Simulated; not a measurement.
Entries from a set of simulations; values are calculated unless marked as measured.

```
Lattice dynamics of LaP (model cell, started as zinc blende)
1.0
     0.00000    3.27159    3.27159
     3.27159    0.00000    3.27159
     3.27159    3.27159    0.00000
La P
1 1
Direct
  0.00000 0.00000 0.00000
  0.25000 0.25000 0.25000
# method: DFT PBEsol, scalar-relativistic, plane waves, norm-conserving pseudopotentials
# program: unnamed code
# settings of one run: cutoff 1496.63 eV, 8×8×8 k-mesh, 2×2×2 q-mesh, fixed occupations
# cost: 2 runs, 4.5 min in all on 4 threads of Arm Neoverse V2, shared host (the runs of this entry)
# notes: The structure was built from a prototype and need not be the compound’s stable phase. The program’s warnings: phonon interpolation lacks quadrupole term. The program warns that the interpolation holds no quadrupole term, so branches close to Γ can be off in this crystal. Spin-orbit coupling is left out, which can matter for the heavy elements here. The starting cell was built on a prototype and not taken from a measurement, so the phase need not exist. With the macroscopic field of the longitudinal modes the top of the zone-centre spectrum lies at 302 cm⁻¹, against 240 cm⁻¹ without it. [rest of the remark cut]
# space group (within 0.01 Å): F-43m
# volume per atom: 35.0 Å³
# gap on the k-mesh: 1.41 eV
# highest optical mode at the zone centre (no LO-TO term): 240 cm⁻¹
# top of the zone-centre spectrum with the field: 302 cm⁻¹
# lowest optical zone-centre mode: 240 cm⁻¹
# mean high-frequency dielectric constant: 8.58
# mean static dielectric constant: 13.6
# largest Born charge (third of the trace): 3.22 e
# lowest mode on the q mesh (acoustic modes at Γ apart): 27.8 cm⁻¹
# highest frequency on the path or at a solved wavevector: 302 cm⁻¹
# zero-point energy per atom: 29.5 meV
# heat capacity at 300 K: 23.4 J/(mol atoms K)
# vibrational entropy at 300 K: 38.5 J/(mol atoms K)
# Debye temperature (second moment): 339 K
# imaginary modes on the 2×2×2 q mesh: none
```

[Logs are printed without paths, hosts, clocks, repeated set-up lines and the standing remarks that a program may print on its own settings, such as how far it seeks lower states.]

[Hosts, paths, dates, database ids (printed as entryN), source tags and the programs' standing remarks are cut or masked in the printed files.]
